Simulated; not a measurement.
**H-GeGe-H chair monolayer in a perpendicular field**

What dipole does a perpendicular field induce in the H-GeGe-H chair monolayer, and does the gap follow? A positive field points along +c.

Calculated with an electronic-structure code; plane-wave DFT, PBE-D3(BJ), built-in PAW.

**1. The starting structure**

The cell holds 4 atoms: 2 H and 2 Ge. Its edges and angles: a = 3.960 Å, b = 3.960 Å, c = 38.620 Å, α = 90.0°, β = 90.0°, γ = 120.0°. Vacuum lies along c.

**2. Relaxation**

The starting cell is a guess, so the in-plane lattice and the atoms are relaxed first, with the slab cut off from its images along the normal.

Input file input.yaml:

```yaml
crystal:
  lattice:
    - [3.96, 0.0, 0.0]
    - [-1.98, 3.429460599, 0.0]
    - [0.0, 0.0, 38.6199999984]
  atoms:
    - { symbol: H, position: [0.6666666667, 0.3333333333, 0.4505437597] }
    - { symbol: Ge, position: [0.6666666667, 0.3333333333, 0.4896426722] }
    - { symbol: Ge, position: [0.3333333333, 0.6666666667, 0.5103573278] }
    - { symbol: H, position: [0.3333333333, 0.6666666667, 0.5494562403] }
  periodic: [true, true, false]
kpoints:
  mp_grid: { grid: [12, 12, 1] }
hamiltonian:
  xc: pbe
  dispersion: d3bj
scf:
  occupations: { method: fermi_dirac, width: 0.05 }
  convergence: { dr2_threshold: 1.0e-09 }
relax:
  f_tol: 0.004
  max_steps: 90
  cell: {}
output:
  write_potential: true
  write_density: true
  volumetric_format: npy
```

Started as:

```sh
dft run input.yaml --threads 2 --pin off --max-ram 3072MiB --backend cpu --events-out ev --progress --plain --runs-dir out
```

Numbers of over 12 decimals in the logs are rounded to 6 here.

Log:

```text
Warning: relax.cell: scf.convergence.dr2_threshold = 1e-9 eV is looser than the 2.09432417188e-10 eV advised for a relaxation that steers and ends on the stress (1e-10 eV for each atom of the cell: 4, times the square of relax.cell.stress_2d_tol = 0.05 N/m over 13.8 Å (the atoms' height at the walk's start and 5 Å past either face), 3.618e-2 GPa, over a crystal's default 0.05). What an SCF threshold leaves in a stress goes as its square root, and in the free energy as the threshold itself, and one threshold admits the most on a small cell: [figures from the program's tests cut] Set scf.convergence.dr2_threshold to 2.09432417188e-10 eV or tighter. [rest of the remark cut]
Engine: dft, aarch64-unknown-linux-gnu
Pseudopotentials: kind: paw
Pseudopotential: H, paw, valence charge 1, recommended cutoff 420 eV (normal), H.paw
Pseudopotential: Ge, paw, valence charge 14, recommended cutoff 420 eV (normal), Ge.paw
Functional definition: PBE
  parameter kappa = 0.804
  parameter beta = 0.066725
  exchange = pbe_x(kappa = kappa, mu = beta*pi^2/3)
  correlation = pbe_c(beta = beta)
Crystal: 4 atoms, lattice volume = 524.485 Å³
Basis set: ecut = 420 eV, 10365 PW (Γ), exchange–correlation on 54×54×540 points (8 copies of the dense FFT grid, shifted against one another)
Bands: 19, of which v1, the nominal top of the filled ones, is band 15 counted from 1 (14 counted from 0)
Symmetry: 12 space group operations
Space group: P-3m1 (ITA 164), of the structure as read, at distance tolerance 8.1e-5 Å
k-points: 19 of 144
Non-local potential: H, projectors of the file, l = 0: 2, l = 1: 1
Non-local potential: Ge, projectors of the file, l = 0: 2, l = 1: 2, l = 2: 3, l = 3: 1
PAW form: soft (Blöchl's): semilocal exchange-correlation on the pseudo side does not see the compensation charge
PAW one-centre angular grid: H, 110 points (default); XC on 64 Gauss nodes
PAW one-centre angular grid: Ge, 590 points (default); XC on 64 Gauss nodes
Initial density: superposition of atomic densities (neutral atoms: chi_scale 0, normalization atom), corrected by the library's trained network
Initial wavefunctions: pseudopotential atomic-orbital guess
Functional: x = pbe(κ = 0.804, μ = 0.219515), c = pbe(β = 0.066725)
SCF iter   1: F=—  HF=-8621.599801 eV  |F-HF|=—  |Δ(HF+E_count)|=         —  Δρ=5.60e-4  dr2=5.32e-3  ethr=1.77e-3  ⟨swp⟩=8.9  Hψ=2233  notcnv=0
preconditioner: auto → Resta (q_TF=auto, 1.694 Å⁻¹)  ε∞=1.3  [insulator: Δε(μ)=1.456 eV  Ē_g=9.332 eV  σ=0.050 eV  W_gap=1.00  n_scr=20 (ndim 8)  ℏωp=5.1 eV  f_vac=0.846  D(μ)=0.00/eV (n_scr^D=0)  ε∞_Penn≈1.3  vacuum switching on, ρ_ref=6.3e-3 e/Å³]
SCF iter   2: F=—  HF=-8621.597258 eV  |F-HF|=—  |Δ(HF+E_count)|=   2.54e-3  Δρ=3.40e-4  dr2=1.00e-3  ethr=1.77e-5  ⟨swp⟩=2.8  Hψ=916  notcnv=0
SCF iter   3: F=—  HF=-8621.597789 eV  |F-HF|=—  |Δ(HF+E_count)|=   5.32e-4  Δρ=1.05e-4  dr2=1.66e-4  ethr=3.35e-6  ⟨swp⟩=2.1  Hψ=697  notcnv=0
SCF iter   4: F=—  HF=-8621.598199 eV  |F-HF|=—  |Δ(HF+E_count)|=   4.10e-4  Δρ=4.03e-5  dr2=9.34e-6  ethr=5.52e-7  ⟨swp⟩=3.4  Hψ=755  notcnv=0
SCF iter   5: F=—  HF=-8621.598156 eV  |F-HF|=—  |Δ(HF+E_count)|=   4.32e-5  Δρ=7.14e-6  dr2=1.32e-7  ethr=3.11e-8  ⟨swp⟩=2.1  Hψ=691  notcnv=0
SCF iter   6: F=—  HF=-8621.598160 eV  |F-HF|=—  |Δ(HF+E_count)|=   4.49e-6  Δρ=1.66e-6  dr2=1.34e-8  ethr=4.39e-10  ⟨swp⟩=3.0  Hψ=763  notcnv=0
SCF iter   7: F=-8621.598160 eV  HF=-8621.598160 eV  |F-HF|=8.48e-9  |Δ(HF+E_count)|=   1.05e-7  Δρ=2.56e-7  dr2=2.88e-10  ethr=3.33e-12  ⟨swp⟩=9.8  Hψ=2905  notcnv=0
SCF 1 converged in 7 iterations: F = -8621.598160 eV  dr2 = 2.88e-10
  greatest PAW one-centre occupation: 0.998 electrons in one spin orbital (limit 2), on the Ge atom at site 2 (counted from 0), in its partial waves of l = 2
relax step   1: F+E_penalty+E_count = -8621.59816026 eV  Δ(F+E_penalty+E_count) = +0.000e0 eV  max|allowed force component| = 7.320e-1 eV/Å  Δτ_max = 0.0000 Å  P = +1.108 N/m  Ω = 524.485 Å³  fix = [c, alpha, beta]  reactions: c +0.000 N/m  (7 SCF iters, accepted)
Crystal: 4 atoms, lattice volume = 536.870 Å³
Basis set: ecut = 420 eV, 10569 PW (Γ), exchange–correlation on 54×54×540 points (8 copies of the dense FFT grid, shifted against one another)
Initial density: handed on by an earlier stage of this run
Initial wavefunctions: those handed on with the density
iter 1 solved again at ethr=2.24e-5 eV; its pass at ethr=3.10e-3 eV (dr2=6.72e-3 eV) is discarded
SCF iter   1: F=—  HF=-8621.637714 eV  |F-HF|=—  |Δ(HF+E_count)|=         —  Δρ=1.15e-3  dr2=6.75e-3  ethr=2.24e-5  ⟨swp⟩=2.1  Hψ=2332  notcnv=0
preconditioner: auto → Resta (q_TF=auto, 1.687 Å⁻¹)  ε∞=1.3  [insulator: Δε(μ)=1.232 eV  Ē_g=9.213 eV  σ=0.050 eV  W_gap=1.00  n_scr=20 (ndim 8)  ℏωp=5.1 eV  f_vac=0.850  D(μ)=0.00/eV (n_scr^D=0)  ε∞_Penn≈1.3  vacuum switching on, ρ_ref=6.2e-3 e/Å³]
SCF iter   2: F=—  HF=-8621.635918 eV  |F-HF|=—  |Δ(HF+E_count)|=   1.80e-3  Δρ=6.11e-4  dr2=1.16e-3  ethr=2.24e-5  ⟨swp⟩=2.1  Hψ=497  notcnv=0
SCF iter   3: F=—  HF=-8621.635681 eV  |F-HF|=—  |Δ(HF+E_count)|=   2.37e-4  Δρ=1.01e-4  dr2=8.56e-5  ethr=3.86e-6  ⟨swp⟩=3.0  Hψ=718  notcnv=0
SCF iter   4: F=—  HF=-8621.635556 eV  |F-HF|=—  |Δ(HF+E_count)|=   1.24e-4  Δρ=2.38e-5  dr2=1.84e-6  ethr=2.85e-7  ⟨swp⟩=2.4  Hψ=660  notcnv=0
SCF iter   5: F=—  HF=-8621.635559 eV  |F-HF|=—  |Δ(HF+E_count)|=   2.64e-6  Δρ=8.59e-6  dr2=2.07e-7  ethr=6.13e-9  ⟨swp⟩=2.5  Hψ=667  notcnv=0
SCF iter   6: F=—  HF=-8621.635560 eV  |F-HF|=—  |Δ(HF+E_count)|=   6.91e-7  Δρ=1.17e-6  dr2=6.41e-9  ethr=6.91e-10  ⟨swp⟩=2.2  Hψ=655  notcnv=0
SCF iter   7: F=-8621.635560 eV  HF=-8621.635560 eV  |F-HF|=2.76e-9  |Δ(HF+E_count)|=   1.13e-8  Δρ=1.57e-7  dr2=2.45e-10  ethr=3.33e-12  ⟨swp⟩=10.5  Hψ=2461  notcnv=0
SCF 2 converged in 7 iterations: F = -8621.635560 eV  dr2 = 2.45e-10
relax step   2: F+E_penalty+E_count = -8621.63555978 eV  Δ(F+E_penalty+E_count) = -3.740e-2 eV  max|allowed force component| = 1.915e-1 eV/Å  Δτ_max = 0.0321 Å  P = +0.679 N/m  Ω = 536.870 Å³  energy of the carried Pulay correction = -8.024e-4 eV  fix = [c, alpha, beta]  reactions: c +0.000 N/m  (7 SCF iters, accepted)
Crystal: 4 atoms, lattice volume = 546.855 Å³
Basis set: ecut = 420 eV, 10713 PW (Γ), exchange–correlation on 54×54×540 points (8 copies of the dense FFT grid, shifted against one another)
iter 1 solved again at ethr=2.12e-5 eV; its pass at ethr=3.10e-3 eV (dr2=6.36e-3 eV) is discarded
SCF iter   1: F=—  HF=-8621.643152 eV  |F-HF|=—  |Δ(HF+E_count)|=         —  Δρ=1.13e-3  dr2=6.27e-3  ethr=2.12e-5  ⟨swp⟩=1.8  Hψ=2297  notcnv=0
preconditioner: auto → Resta (q_TF=auto, 1.682 Å⁻¹)  ε∞=1.3  [insulator: Δε(μ)=1.102 eV  Ē_g=9.081 eV  σ=0.050 eV  W_gap=1.00  n_scr=20 (ndim 8)  ℏωp=5.0 eV  f_vac=0.848  D(μ)=0.00/eV (n_scr^D=0)  ε∞_Penn≈1.3  vacuum switching on, ρ_ref=6.0e-3 e/Å³]
SCF iter   2: F=—  HF=-8621.641604 eV  |F-HF|=—  |Δ(HF+E_count)|=   1.55e-3  Δρ=4.59e-4  dr2=7.59e-4  ethr=2.09e-5  ⟨swp⟩=2.4  Hψ=465  notcnv=0
SCF iter   3: F=—  HF=-8621.641521 eV  |F-HF|=—  |Δ(HF+E_count)|=   8.31e-5  Δρ=1.08e-4  dr2=3.88e-5  ethr=2.53e-6  ⟨swp⟩=3.3  Hψ=732  notcnv=0
SCF iter   4: F=—  HF=-8621.641426 eV  |F-HF|=—  |Δ(HF+E_count)|=   9.52e-5  Δρ=3.00e-5  dr2=2.61e-6  ethr=1.29e-7  ⟨swp⟩=2.2  Hψ=669  notcnv=0
SCF iter   5: F=—  HF=-8621.641430 eV  |F-HF|=—  |Δ(HF+E_count)|=   3.91e-6  Δρ=4.91e-6  dr2=1.21e-7  ethr=8.71e-9  ⟨swp⟩=2.4  Hψ=681  notcnv=0
SCF iter   6: F=—  HF=-8621.641430 eV  |F-HF|=—  |Δ(HF+E_count)|=   1.36e-7  Δρ=1.33e-6  dr2=8.71e-9  ethr=4.02e-10  ⟨swp⟩=2.2  Hψ=659  notcnv=0
SCF iter   7: F=-8621.641430 eV  HF=-8621.641430 eV  |F-HF|=8.38e-9  |Δ(HF+E_count)|=   7.59e-8  Δρ=1.72e-7  dr2=1.70e-10  ethr=3.33e-12  ⟨swp⟩=10.0  Hψ=2321  notcnv=0
SCF 3 converged in 7 iterations: F = -8621.641430 eV  dr2 = 1.70e-10
relax step   3: F+E_penalty+E_count = -8621.64142980 eV  Δ(F+E_penalty+E_count) = -5.870e-3 eV  max|allowed force component| = 7.953e-2 eV/Å  Δτ_max = 0.0302 Å  P = -0.123 N/m  Ω = 546.855 Å³  energy of the carried Pulay correction = -1.436e-3 eV  fix = [c, alpha, beta]  reactions: c -0.000 N/m  (7 SCF iters, accepted)
[...]
relax step   4: F+E_penalty+E_count = -8621.64309324 eV  Δ(F+E_penalty+E_count) = -1.663e-3 eV  max|allowed force component| = 9.263e-3 eV/Å  Δτ_max = 0.0137 Å  P = +0.000 N/m  Ω = 546.590 Å³  energy of the carried Pulay correction = -1.419e-3 eV  fix = [c, alpha, beta]  reactions: c +0.000 N/m  (7 SCF iters, accepted)
[...]
relax step   5: F+E_penalty+E_count = -8621.64310238 eV  Δ(F+E_penalty+E_count) = -9.147e-6 eV  max|allowed force component| = 1.714e-3 eV/Å  Δτ_max = 0.0004 Å  P = +0.003 N/m  Ω = 546.519 Å³  energy of the carried Pulay correction = -1.415e-3 eV  fix = [c, alpha, beta]  reactions: c +0.000 N/m  (4 SCF iters, accepted)
Basis set: ecut = 420 eV, 10713 PW (Γ), exchange–correlation on 60×60×540 points (8 copies of the dense FFT grid, shifted against one another)
Initial wavefunctions: pseudopotential atomic-orbital guess (no wavefunctions were taken with the density)
iter 1 solved again at ethr=6.12e-7 eV; its pass at ethr=3.10e-3 eV (dr2=1.84e-4 eV) is discarded
SCF iter   1: F=—  HF=-8621.613460 eV  |F-HF|=—  |Δ(HF+E_count)|=         —  Δρ=3.88e-4  dr2=3.57e-5  ethr=6.12e-7  ⟨swp⟩=4.2  Hψ=3467  notcnv=0
preconditioner: auto → Resta (q_TF=auto, 1.682 Å⁻¹)  ε∞=1.3  [insulator: Δε(μ)=1.104 eV  Ē_g=9.103 eV  σ=0.050 eV  W_gap=1.00  n_scr=20 (ndim 8)  ℏωp=5.0 eV  f_vac=0.847  D(μ)=0.00/eV (n_scr^D=0)  ε∞_Penn≈1.3  vacuum switching on, ρ_ref=6.0e-3 e/Å³]
SCF iter   2: F=—  HF=-8621.632732 eV  |F-HF|=—  |Δ(HF+E_count)|=   1.93e-2  Δρ=1.94e-4  dr2=6.99e-6  ethr=1.19e-7  ⟨swp⟩=2.8  Hψ=571  notcnv=0
SCF iter   3: F=—  HF=-8621.640758 eV  |F-HF|=—  |Δ(HF+E_count)|=   8.03e-3  Δρ=9.28e-5  dr2=2.95e-6  ethr=2.33e-8  ⟨swp⟩=3.0  Hψ=580  notcnv=0
SCF iter   4: F=—  HF=-8621.644502 eV  |F-HF|=—  |Δ(HF+E_count)|=   3.74e-3  Δρ=1.17e-5  dr2=2.15e-7  ethr=9.85e-9  ⟨swp⟩=3.2  Hψ=587  notcnv=0
SCF iter   5: F=—  HF=-8621.644637 eV  |F-HF|=—  |Δ(HF+E_count)|=   1.35e-4  Δρ=1.58e-6  dr2=8.16e-9  ethr=7.18e-10  ⟨swp⟩=3.1  Hψ=742  notcnv=0
SCF iter   6: F=-8621.644643 eV  HF=-8621.644643 eV  |F-HF|=2.38e-7  |Δ(HF+E_count)|=   5.32e-6  Δρ=3.47e-7  dr2=4.60e-10  ethr=3.33e-12  ⟨swp⟩=19.4  Hψ=3200  notcnv=0
SCF 6 converged in 6 iterations: F = -8621.644643 eV  dr2 = 4.60e-10
relax step   6: F+E_penalty+E_count = -8621.64464274 eV  Δ(F+E_penalty+E_count) = -1.540e-3 eV  max|allowed force component| = 2.177e-3 eV/Å  Δτ_max = 0.0000 Å  P = +0.012 N/m  Ω = 546.519 Å³  fix = [c, alpha, beta]  reactions: c +0.000 N/m  stress off target by 1.23e-2 N/m on what of the cell is left free  SCF on the basis re-selected at this cell (its energy is not comparable with the rows above)  (6 SCF iters)
basis re-selected at this cell: Δ(F+E_penalty+E_count) = -1.540e-3 eV, ΔP = +0.010 N/m vs the last step (what re-selecting the basis moved, of the pressure what is left beyond the Pulay correction that the steps carried, after the strain that the cell walked since its last selection, with what the two solves' SCF thresholds leave and, on support functions, any second-order correction that the steps lacked; it is no measure of the basis error at this ecutwfc). The dense FFT grid was sized anew with the basis: this SCF ran on 30×30×270 points, the steps before it on 27×27×270, so part of this shift can come from that change (see relax.cell in the input reference). [rest of the remark cut]
WARN: The output density's exchange-correlation potential varies sharply where the density is thin. Do not read a vacuum level from v_tot or v_xc, or from such a field of the output density. On a cell that repeats whose density bears no net charge and no dipole along the vacuum's axis use v_es (v_loc + v_h of the components); under efield.dipole_correction with no amplitude use v_es + v_field, which holds any externa [...]
SCF converged after 6 iterations
Free energy (F): -8621.644643 eV
Harris-Foulkes:  -8621.644643 eV  (|F-HF|=2.38e-7)
Internal energy: -8621.644642 eV  (E = F + TS)
E sigma→0 (E₀):  -8621.644643 eV
Entropy (-TS):   -0.000000 eV (-0.000 meV/atom)
Fermi energy:    -4.317316 eV
--- Per-component energies (eV) ---
  E_band       = -673.084039
  E_kinetic    = 248.390252
  E_local      = -55639.810546  (includes V_loc(G=0)·N_el)
  E_nonlocal   = 841.717369
  E_hartree    = 27328.822932
  E_xc         = -167.915809
  E_vxc        = -150.790994  (∫ρ·V_xc dr)
  E_paw        = -4042.456186  (= ΣΔE_a)
  E_vpaw       = -630.235250  (= ΣTr[D̂ρ^β])
  E_aug_tail   = -0.002005  (compensation charges beyond the density's cutoff)
  E_ewald      = 22809.945760
  E_disp       = -0.336408  (pairwise vdW)
  E_smearing   = -0.000000  (= −TS)
  E_closure    = 0.000000  (closes the sum)
  Σ components = -8621.644643   (vs F -8621.644643, Δ=0.00e0)
--- Forces (eV/Å), atoms counted from 1 ---
  atom   1  H      0.00000000    -0.00000000     0.00183524
  atom   2  Ge    -0.00000000     0.00000000    -0.00217675
  atom   3  Ge     0.00000000    -0.00000000     0.00217675
  atom   4  H     -0.00000000     0.00000000    -0.00183524
  max |Σ_I F_I| component: 2.17e-19 eV/Å
--- 2D stress c σ (N/m, compression-positive) ---
        0.012323       0.000000      -0.000000
       -0.000000       0.012323      -0.000000
       -0.000000      -0.000000       0.000000
  P = ½ c Tr σ = 0.0123 N/m
--- Band table (eV; the first three rows and the last of 19) ---
  k-point 0: bands = [... 11 lower, -11.1336, -7.3954, -4.8938, -4.8938, -3.7816, -1.1172, -0.7431, -0.7431]
  k-point 1: bands = [... 11 lower, -11.1376, -7.3995, -5.7719, -5.0516, -2.9792, -1.0487, -0.9470, -0.4717]
  k-point 2: bands = [... 11 lower, -11.1789, -7.4252, -6.9063, -5.4137, -2.4462, -0.8797, -0.7391, 0.0840]
  k-point 18: bands = [... 11 lower, -13.3192, -8.1511, -7.9586, -7.9586, -0.5701, -0.3394, -0.3394, 1.9588]
  the weakly bound empty levels are not read free of the cell's end (no_gap_told)
--- Relaxed structure (5 steps of the walk, 5 accepted, 1 SCFs on fresh bases) ---
  F+E_penalty+E_count = -8621.64464274 eV   max|allowed force component| = 2.177e-3 eV/Å   (the final SCF, on the basis selected at the relaxed cell)
  cell:  # Å, volume = 546.5194 Å³
    - [4.042326, 0.0, 0]
    - [-2.021163, 3.500757, 0]
    - [0, 0, 38.6199999984]
  atoms:
    - { symbol: H, position: [0.666667, 0.333333, 0.450249] }
    - { symbol: Ge, position: [0.666667, 0.333333, 0.490392] }
    - { symbol: Ge, position: [0.333333, 0.666667, 0.509608] }
    - { symbol: H, position: [0.333333, 0.666667, 0.549751] }
```

Elapsed: 31 s, on 2 threads of Arm Neoverse V1, shared host; peak memory 0.73 GiB.

The steps of the relaxation:

| step | energy less that of the first step (eV) | largest force component (eV/Å) | volume (Å³) |
| --- | --- | --- | --- |
| 1 | 0.0000 | 0.7320 | 524.49 |
| 2 | -0.0374 | 0.1915 | 536.87 |
| 3 | -0.0433 | 0.0795 | 546.85 |
| 4 | -0.0449 | 0.0093 | 546.59 |
| 5 | -0.0449 | 0.0017 | 546.52 |
| 6* | -0.0465 | 0.0022 | 546.52 |

Relaxation steps marked * repeat the geometry before them on a plane-wave basis chosen anew for their cell, so energy and pressure can jump there.

Forces are held to the 12 operations that the run works with; a distortion that breaks them can't arise in this run.

| cell as run | before | after | change |
| --- | --- | --- | --- |
| a (Å) | 3.960 | 4.042 | +2.1 % |
| b (Å) | 3.960 | 4.042 | +2.1 % |

The atoms that moved most (Å, along periodic axes as changes of fractional coordinates times the final cell, across vacuum about the mean position):

| atom | dx | dy | dz | length |
| --- | --- | --- | --- | --- |
| Ge3 | 0.000 | 0.000 | -0.029 | 0.029 |
| Ge2 | 0.000 | 0.000 | 0.029 | 0.029 |
| H4 | 0.000 | 0.000 | 0.011 | 0.011 |
| H1 | 0.000 | 0.000 | -0.011 | 0.011 |

Final coordinates:

```xyz
4
Lattice="4.0423 0.0000 0.0000 -2.0212 3.5008 0.0000 0.0000 0.0000 38.6200" Properties=species:S:1:pos:R:3
H     2.0212    1.1669   17.3886
Ge    2.0212    1.1669   18.9389
Ge    0.0000    2.3338   19.6811
H     0.0000    2.3338   21.2314
```

The lattice constant a goes from 3.960 to 4.042 Å.

(Continued in part 2 of 2.)

[Logs are printed without paths, hosts, clocks, repeated set-up lines and the standing remarks that a program may print on its own settings, such as how far it seeks lower states.]

[Hosts, paths, dates, database ids (printed as entryN), source tags and the programs' standing remarks are cut or masked in the printed files.]

[Maps of the electrostatic potential energy from the program leave out the sawtooth potential of an applied field or a dipole correction, so their vacuum need not be flat; planar profiles and work functions include it.]
